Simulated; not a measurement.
# Scatterers in a linear La chain, part 2 of 4

Which defect blocks the current most, and in which spin?

DFT RPBE, plane waves, PAW; relaxation of a chain's period (the session's first sound run).

So far. Step 2 (Relaxing the period): The cell's length comes to 3.007 Å with no moment. That is -22 % against the start, more than a small adjustment. Step 3 (Bands of the perfect wire): At the computed energy nearest the Fermi level there are 4 channels a spin, and the thermal average gives 4.00 G₀.

**4. Relaxation of the scattering region, 13 atoms, defect N placed at the side, top site**

This step: DFT RPBE, plane waves, PAW; relaxation of a junction in a chain, ends held.

System of this step: linear La chain, N placed at the side, top site. The cell holds 13 atoms: 12 La and 1 N. Cell: a = 7.500 Å, b = 7.500 Å, c = 36.082 Å, α = 90.0°, β = 90.0°, γ = 90.0°. Regions: held atoms, 8 atoms (8 La); free atoms, 5 atoms (4 La and 1 N). Vacuum lies along a and b. The structure's axis is c.

5 atoms at the defect are free to relax, while 8 stay where the perfect chain has them, so that the ends still repeat as a lead.

input.yaml

```yaml
crystal:
  lattice:
    - [7.5, 0.0, 0.0]
    - [0.0, 7.5, 0.0]
    - [0.0, 0.0, 36.0823308294]
  atoms:
    - { symbol: La, position: [0.5, 0.5, 0.0] }
    - { symbol: La, position: [0.5, 0.5, 0.083333333] }
    - { symbol: La, position: [0.5, 0.5, 0.166666667] }
    - { symbol: La, position: [0.5, 0.5, 0.25] }
    - { symbol: La, position: [0.5, 0.5, 0.333333333] }
    - { symbol: La, position: [0.5, 0.5, 0.416666667] }
    - { symbol: La, position: [0.5, 0.5, 0.5] }
    - { symbol: La, position: [0.5, 0.5, 0.583333333] }
    - { symbol: La, position: [0.5, 0.5, 0.666666667] }
    - { symbol: La, position: [0.5, 0.5, 0.75] }
    - { symbol: La, position: [0.5, 0.5, 0.833333333] }
    - { symbol: La, position: [0.5, 0.5, 0.916666667] }
    - { symbol: "N", position: [0.5, 0.859546667, 0.5], spin: 0.3 }
magnetization:
  spin_polarized: true
kpoints:
  mp_grid: { grid: [1, 1, 2] }
scf:
  occupations: { method: fermi_dirac, width: 0.05 }
hamiltonian:
  xc: rpbe
relax:
  constraints: [{ sites: [0, 1, 2, 3, 8, 9, 10, 11] }]
  f_tol: 0.03
  max_steps: 40
```

Started as:

```sh
dft run input.yaml --threads 4 --pin off --max-ram 8192MiB --backend cpu --events-out ev --progress --plain --runs-dir out
```

Numbers of over 12 decimals in the logs are rounded to 6 here.

The log of the run:

```text
Warning: crystal.symmetry: narrowed to the stabiliser of the relax constraints — unitary ops 4 → 2; lowered at sites 4, 8 (the operations that carried what is held of a site onto what its image site leaves free; the constrained walk keeps no symmetry that its constraints do not admit)
Engine: dft, aarch64-unknown-linux-gnu
Pseudopotentials: kind: paw
Pseudopotential: La, paw, valence charge 11, recommended cutoff 420 eV (normal), La.paw
Pseudopotential: N, paw, valence charge 5, recommended cutoff 420 eV (normal), N.paw
Functional definition: RPBE
  parameter kappa = 0.804
  parameter beta = 0.066725
  exchange = rpbe_x(kappa = kappa, mu = beta*pi^2/3)
  correlation = pbe_c(beta = beta)
Crystal: 13 atoms, lattice volume = 2029.631 Å³
Basis set: ecut = 420 eV, 39745 PW (Γ), exchange–correlation on 108×108×486 points (8 copies of the dense FFT grid, shifted against one another)
Bands: 83, of which v1, the nominal top of the filled ones, is band 69 counted from 1 (68 counted from 0)
Symmetry: 2 space group operations
k-points: 2
Non-local potential: La, projectors of the file, l = 0: 3, l = 1: 2, l = 2: 2, l = 3: 3
Non-local potential: N, projectors of the file, l = 0: 2, l = 1: 2, l = 2: 1
PAW form: soft (Blöchl's): semilocal exchange-correlation on the pseudo side does not see the compensation charge
PAW frozen core: La, regenerated for the run's functional, and the local potential with it (the file was generated under x = pbe(κ = 0.804, μ = 0.219515), c = pbe(β = 0.066725))
PAW frozen core: N, regenerated for the run's functional, and the local potential with it (the file was generated under x = pbe(κ = 0.804, μ = 0.219515), c = pbe(β = 0.066725))
PAW one-centre angular grid: La, 590 points (default); XC on 64 Gauss nodes
PAW one-centre angular grid: N, 110 points (default); XC on 64 Gauss nodes
Initial density: superposition of atomic densities (neutral atoms: chi_scale 0, normalization atom)
Starting moments: Σ|m| = 0.3 μB on 1 of 13 sites
Initial wavefunctions: pseudopotential atomic-orbital guess
Functional: x = rpbe, c = pbe(β = 0.066725)
SCF iter   1: F=—  HF=-75490.555901 eV  |F-HF|=—  |Δ(HF+E_count)|=         —  Δρ=1.79e-2 (↑1.79e-2 ↓1.72e-2)  dr2=8.20e1  dr2_m=3.76e-1  M=0.736 μB ∫|m|=0.845 μB  β_m=0.30  ethr=3.10e-3  ⟨swp⟩=4.0  Hψ=1546  notcnv=0
Mixer restart at iter 1: flushing history
preconditioner: auto → LDOS  [metal: Δε(μ)=0.060 eV  Ē_g=1.080 eV  σ=0.050 eV  W_gap=0.29  n_scr=166 (ndim 8)  ℏωp=5.1 eV  f_vac=0.357  D(μ)=40.69/eV (n_scr^D=232)]
spin=Collinear: LDOS preconditioning applied to the charge; magnetization (m = ρ↑ − ρ↓) channel mixes plain (no charge-response kernel on spin).
[...]
spin=Collinear: LDOS preconditioning applied to the charge; magnetization (m = ρ↑ − ρ↓) channel mixes plain (no charge-response kernel on spin).
[...]
Step cancelled. What follows is not a result of the run: it is the report of the last solve that finished, which converged after 40 SCF iterations.
Magnetization: -1.0664 μB (67.9668 up, 69.0332 down)
Absolute magnetization: 8.3695 μB (∫|ρ↑−ρ↓|, with the PAW one-centre terms)
Spin contamination: 2.8375 ħ² per cell (⟨S²⟩ above its minimum at these occupations)
Per-site moments (μB) at R_I (Å): [(0.084668, 1.240330), (-0.097535, 1.240330), (0.065282, 1.240330), (-0.077315, 1.192022), (-0.401815, 1.192022), (-0.011036, 0.832883), (-0.024592, 0.846706), (0.156742, 1.180670), (-0.0050157, 1.180670), (-0.00406814, 1.240330), (0.157367, 1.240330), (-0.170551, 1.240330), (0.00691254, 0.832883)]
Free energy (F): -75483.331468 eV
Harris-Foulkes:  -75483.331468 eV  (|F-HF|=6.56e-9)
Internal energy: -75483.206819 eV  (E = F + TS)
E sigma→0 (E₀):  -75483.269143 eV
Entropy (-TS):   -0.124649 eV (-9.588 meV/atom)
Fermi energy:    0.436617 eV
--- Per-component energies (eV) ---
  E_band       = -2053.025327
  E_kinetic    = 2439.150960
  E_local      = -14110.168976  (includes V_loc(G=0)·N_el)
  E_nonlocal   = 1186.184367
  E_hartree    = 5507.661333
  E_xc         = -1712.415950
  E_vxc        = -1813.290067  (∫ρ·V_xc dr)
  E_paw        = -65239.091662  (= ΣΔE_a)
  E_vpaw       = -770.225116  (= ΣTr[D̂ρ^β])
  E_aug_tail   = 0.000092  (compensation charges beyond the density's cutoff)
  E_ewald      = -3553.834666
  E_core_change = -0.692315  (= ΣΔE_core)
  E_smearing   = -0.124649  (= −TS)
  E_closure    = 0.000000  (closes the sum)
  Σ components = -75483.331468   (vs F -75483.331468, Δ=0.00e0)
--- Forces (eV/Å), atoms counted from 1 ---
  atom   1  La     0.00000000    -0.01835813     0.01381924
  atom   2  La     0.00000000     0.00940117    -0.14102588
  atom   3  La     0.00000000    -0.02189793     0.00733249
  atom   4  La     0.00000000     0.06615653     0.35669103
  atom   5  La     0.00000000    -0.03369192    -0.02174991
  atom   6  La     0.00000000    -0.00262353     0.00210587
  atom   7  La     0.00000000     0.04623992    -0.03942993
  atom   8  La     0.00000000     0.00011136     0.00335139
  atom   9  La     0.00000000     0.05022612    -0.28833547
  atom  10  La     0.00000000    -0.00681870    -0.10156489
  atom  11  La     0.00000000     0.00022487     0.06875811
  atom  12  La     0.00000000     0.01188035     0.04826289
  atom  13  N      0.00000000    -0.10085191     0.09170275
  max |Σ_I F_I| component: 8.23e-5 eV/Å
--- Band table (eV) ---
  k-point 0 ↑: bands = [... 65 lower, 0.1025, 0.1993, 0.3935, 0.5479, 0.5801, 0.6419, 0.6834, 0.7565, ... 10 higher]
  k-point 1 ↑: bands = [... 65 lower, 0.1040, 0.1865, 0.3288, 0.5327, 0.6095, 0.6710, 0.7181, 0.7484, ... 10 higher]
  k-point 0 ↓: bands = [... 65 lower, 0.1200, 0.1475, 0.2551, 0.3415, 0.5123, 0.5560, 0.6736, 0.6864, ... 10 higher]
  k-point 1 ↓: bands = [... 65 lower, 0.0850, 0.1205, 0.1954, 0.3658, 0.5576, 0.5853, 0.6838, 0.6914, ... 10 higher]
End of that report.
Error: SIGTERM received: cancelled by the caller after 23 completed SCF iterations
[key lines of the parts left out:]
The SCF converged. Along the directions that its mixing steps explored, a Ritz value of the dielectric operator 1 − χ₀K read negative at each of the l
```

Wall time 42 min (4 threads of Arm Neoverse V2, shared host); peak memory 4.4 GiB.

The run was cut off at its time limit.

The program's message: “Error: SIGTERM received: cancelled by the caller after 23 completed SCF iterations”

**5. Relaxation of the scattering region, 12 atoms, defect one La replaced by N**

System of this step: linear La chain, one La replaced by N. The cell holds 12 atoms: 11 La and 1 N. Its edges and angles: a = 7.500 Å, b = 7.500 Å, c = 33.634 Å, α = 90.0°, β = 90.0°, γ = 90.0°. Regions: held atoms, 8 atoms (8 La); free atoms, 4 atoms (3 La and 1 N). Vacuum lies along a and b. The structure's axis is c.

4 atoms at the defect are free to relax, while 8 stay where the perfect chain has them, so that the ends still repeat as a lead.

input.yaml, the sections that differ from step 4:

```yaml
crystal:
  lattice:
    - [7.5, 0.0, 0.0]
    - [0.0, 7.5, 0.0]
    - [0.0, 0.0, 33.6343308294]
  atoms:
    - { symbol: La, position: [0.5, 0.5, 0.0] }
    - { symbol: La, position: [0.5, 0.5, 0.089398565] }
    - { symbol: La, position: [0.5, 0.5, 0.178797129] }
    - { symbol: La, position: [0.5, 0.5, 0.268195694] }
    - { symbol: La, position: [0.5, 0.5, 0.357594259] }
    - { symbol: La, position: [0.5, 0.5, 0.446992824] }
    - { symbol: "N", position: [0.5, 0.5, 0.5] }
    - { symbol: La, position: [0.5, 0.5, 0.553007176] }
    - { symbol: La, position: [0.5, 0.5, 0.642405741] }
    - { symbol: La, position: [0.5, 0.5, 0.731804306] }
    - { symbol: La, position: [0.5, 0.5, 0.821202871] }
    - { symbol: La, position: [0.5, 0.5, 0.910601435] }
# kpoints, scf, hamiltonian, relax: as in step 4
# magnetization: removed
```

The log of the run:

```text
[...]
Crystal: 12 atoms, lattice volume = 1891.931 Å³
Basis set: ecut = 420 eV, 37033 PW (Γ), exchange–correlation on 108×108×450 points (8 copies of the dense FFT grid, shifted against one another)
Bands: 76, of which v1, the nominal top of the filled ones, is band 63 counted from 1 (62 counted from 0)
Symmetry: 8 space group operations
k-points: 2
[...]
SCF iter   1: F=—  HF=-69228.375540 eV  |F-HF|=—  |Δ(HF+E_count)|=         —  Δρ=1.77e-2  dr2=9.54e1  ethr=1.77e-3  ⟨swp⟩=7.0  Hψ=807  notcnv=0
[...]
SCF iter  19: F=-69221.994313 eV  HF=-69221.994315 eV  |F-HF|=1.23e-6  |Δ(HF+E_count)|=   4.07e-7  Δρ=5.59e-6  dr2=1.84e-6  ethr=1.79e-8  ⟨swp⟩=8.5  Hψ=606  notcnv=0
SCF 1 converged in 19 iterations: F = -69221.994313 eV  dr2 = 1.84e-6
[...]
relax step   1: F+E_penalty+E_count = -69221.99431348 eV  Δ(F+E_penalty+E_count) = +0.000e0 eV  max|allowed force component| = 8.832e0 eV/Å  Δτ_max = 0.0000 Å  (19 SCF iters, dr2 threshold 2.25e-5 eV, accepted)
[...]
SCF iter   1: F=—  HF=-69224.257467 eV  |F-HF|=—  |Δ(HF+E_count)|=         —  Δρ=9.63e-3  dr2=5.37e0  ethr=3.10e-3  ⟨swp⟩=19.0  Hψ=964  notcnv=0
[...]
SCF iter   8: F=-69223.823702 eV  HF=-69223.823766 eV  |F-HF|=6.43e-5  |Δ(HF+E_count)|=   1.99e-5  Δρ=3.48e-5  dr2=9.73e-5  ethr=7.94e-8  ⟨swp⟩=5.5  Hψ=645  notcnv=0
SCF 2 converged in 8 iterations: F = -69223.823702 eV  dr2 = 9.73e-5
relax step   2: F+E_penalty+E_count = -69223.82370206 eV  Δ(F+E_penalty+E_count) = -1.829e0 eV  max|allowed force component| = 2.019e0 eV/Å  Δτ_max = 0.1943 Å  (8 SCF iters, dr2 threshold 1.00e-4 eV, accepted)
SCF iter   1: F=—  HF=-69224.373614 eV  |F-HF|=—  |Δ(HF+E_count)|=         —  Δρ=7.69e-3  dr2=5.34e0  ethr=3.10e-3  ⟨swp⟩=8.0  Hψ=553  notcnv=0
[...]
SCF iter   8: F=-69224.011990 eV  HF=-69224.012051 eV  |F-HF|=6.02e-5  |Δ(HF+E_count)|=   4.00e-5  Δρ=3.05e-5  dr2=8.12e-5  ethr=7.94e-8  ⟨swp⟩=5.5  Hψ=647  notcnv=0
SCF 3 converged in 8 iterations: F = -69224.011990 eV  dr2 = 8.12e-5
[...]
relax step   3: F+E_penalty+E_count = -69224.01199042 eV  Δ(F+E_penalty+E_count) = -1.883e-1 eV  max|allowed force component| = 3.567e-1 eV/Å  Δτ_max = 0.1906 Å  (8 SCF iters, dr2 threshold 1.00e-4 eV, accepted)
[...]
relax step   4: F+E_penalty+E_count = -69224.02239467 eV  Δ(F+E_penalty+E_count) = -1.040e-2 eV  max|allowed force component| = 1.175e-1 eV/Å  Δτ_max = 0.0448 Å  (8 SCF iters, dr2 threshold 7.95e-6 eV, accepted)
[...]
relax step   5: F+E_penalty+E_count = -69224.02295571 eV  Δ(F+E_penalty+E_count) = -5.610e-4 eV  max|allowed force component| = 8.187e-2 eV/Å  Δτ_max = 0.0064 Å  (8 SCF iters, accepted)
[...]
relax step   6: F+E_penalty+E_count = -69224.02327339 eV  Δ(F+E_penalty+E_count) = -3.177e-4 eV  max|allowed force component| = 3.923e-2 eV/Å  Δτ_max = 0.0054 Å  (8 SCF iters, accepted)
SCF iter   1: F=—  HF=-69224.024089 eV  |F-HF|=—  |Δ(HF+E_count)|=         —  Δρ=1.06e-4  dr2=1.23e-3  ethr=1.33e-5  ⟨swp⟩=2.0  Hψ=194  notcnv=0
[...]
SCF iter   7: F=-69224.023324 eV  HF=-69224.023324 eV  |F-HF|=2.99e-8  |Δ(HF+E_count)|=   6.34e-8  Δρ=1.20e-6  dr2=5.88e-8  ethr=7.94e-11  ⟨swp⟩=6.0  Hψ=693  notcnv=0
SCF 7 converged in 7 iterations: F = -69224.023324 eV  dr2 = 5.88e-8
relax step   7: F+E_penalty+E_count = -69224.02332351 eV  Δ(F+E_penalty+E_count) = -5.012e-5 eV  max|allowed force component| = 1.010e-2 eV/Å  Δτ_max = 0.0026 Å  (7 SCF iters, accepted)
SCF converged after 7 iterations
Free energy (F): -69224.023324 eV
[...]
Internal energy: -69223.851865 eV  (E = F + TS)
E sigma→0 (E₀):  -69223.937594 eV
Entropy (-TS):   -0.171458 eV (-14.288 meV/atom)
Fermi energy:    0.229851 eV
[...]
--- Forces (eV/Å), atoms counted from 1 ---
  atom   1  La     0.00000000     0.00000000    -0.00145743
  atom   2  La    -0.00000000     0.00000000    -0.00495503
  atom   3  La    -0.00000000     0.00000000    -0.44872308
  atom   4  La     0.00000000     0.00000000    -0.39041669
  atom   5  La     0.00000000     0.00000000     0.00067370
  atom   6  La     0.00000000     0.00000000     0.01010280
  atom   7  N     -0.00000000     0.00000000    -0.00432742
  atom   8  La    -0.00000000     0.00000000    -0.00628120
  atom   9  La     0.00000000     0.00000000     1.10153729
  atom  10  La    -0.00000000     0.00000000    -0.47699111
  atom  11  La    -0.00000000     0.00000000     0.30233068
  atom  12  La    -0.00000000     0.00000000    -0.08136991
  max |Σ_I F_I| component: 1.23e-4 eV/Å
--- Relaxed structure (7 steps of the walk, 7 accepted, 0 SCFs on fresh bases) ---
  F+E_penalty+E_count = -69224.02332351 eV   max|allowed force component| = 1.010e-2 eV/Å
  atoms:
    - { symbol: La, position: [0.5, 0.5, 0.0] }
    - { symbol: La, position: [0.5, 0.5, 0.089398565] }
    - { symbol: La, position: [0.5, 0.5, 0.178797129] }
    - { symbol: La, position: [0.5, 0.5, 0.268195694] }
    - { symbol: La, position: [0.5, 0.5, 0.349106] }
    - { symbol: La, position: [0.5, 0.5, 0.436758] }
    - { symbol: N, position: [0.5, 0.5, 0.496251] }
    - { symbol: La, position: [0.5, 0.5, 0.557145] }
    - { symbol: La, position: [0.5, 0.5, 0.642405741] }
    - { symbol: La, position: [0.5, 0.5, 0.731804306] }
    - { symbol: La, position: [0.5, 0.5, 0.821202871] }
    - { symbol: La, position: [0.5, 0.5, 0.910601] }
```

The job ended after 54 s (4 threads; peak memory 2.4 GiB; 3.4 min of CPU time).

Relaxation path:

```csv
step,energy less that of the first step (eV),largest force component (eV/Å)
1,0.0000,8.8319
2,-1.8294,2.0189
3,-2.0177,0.3567
4,-2.0281,0.1175
5,-2.0286,0.0819
6,-2.0290,0.0392
7,-2.0290,0.0101
```

The atoms that moved most (Å):

```csv
atom,dx,dy,dz,length
La6,0.000,0.000,-0.344,0.344
La5,0.000,0.000,-0.286,0.286
La8,0.000,0.000,0.139,0.139
N7,0.000,0.000,-0.126,0.126
```

Final coordinates:

```cif
data_structure
_symmetry_space_group_name_H-M 'P 1'
_symmetry_Int_Tables_number 1
_cell_length_a 7.5000
_cell_length_b 7.5000
_cell_length_c 33.6343
_cell_angle_alpha 90.000
_cell_angle_beta 90.000
_cell_angle_gamma 90.000
_cell_volume 1891.93
loop_
_atom_site_label
_atom_site_type_symbol
_atom_site_fract_x
_atom_site_fract_y
_atom_site_fract_z
_atom_site_occupancy
La1 La 0.50000 0.50000 0.00000 1
La2 La 0.50000 0.50000 0.08940 1
La3 La 0.50000 0.50000 0.17880 1
La4 La 0.50000 0.50000 0.26820 1
La5 La 0.50000 0.50000 0.34911 1
La6 La 0.50000 0.50000 0.43676 1
N7 N 0.50000 0.50000 0.49625 1
La8 La 0.50000 0.50000 0.55715 1
La9 La 0.50000 0.50000 0.64241 1
La10 La 0.50000 0.50000 0.73180 1
La11 La 0.50000 0.50000 0.82120 1
La12 La 0.50000 0.50000 0.91060 1
```

Numbers from this step:

| Property | Result |
| --- | --- |
| energy at zero smearing | -69223.9376 eV |

The largest force component on a free atom ends at 0.010 eV/Å, under the limit of 0.03. N ends nearest to La at 2.00 Å and La at 2.05 Å.

[end of part 2 of 4]

[Logs are printed without paths, hosts, clocks, repeated set-up lines and the standing remarks that a program may print on its own settings, such as how far it seeks lower states.]

[Hosts, paths, dates, database ids (printed as entryN), source tags and the programs' standing remarks are cut or masked in the printed files.]
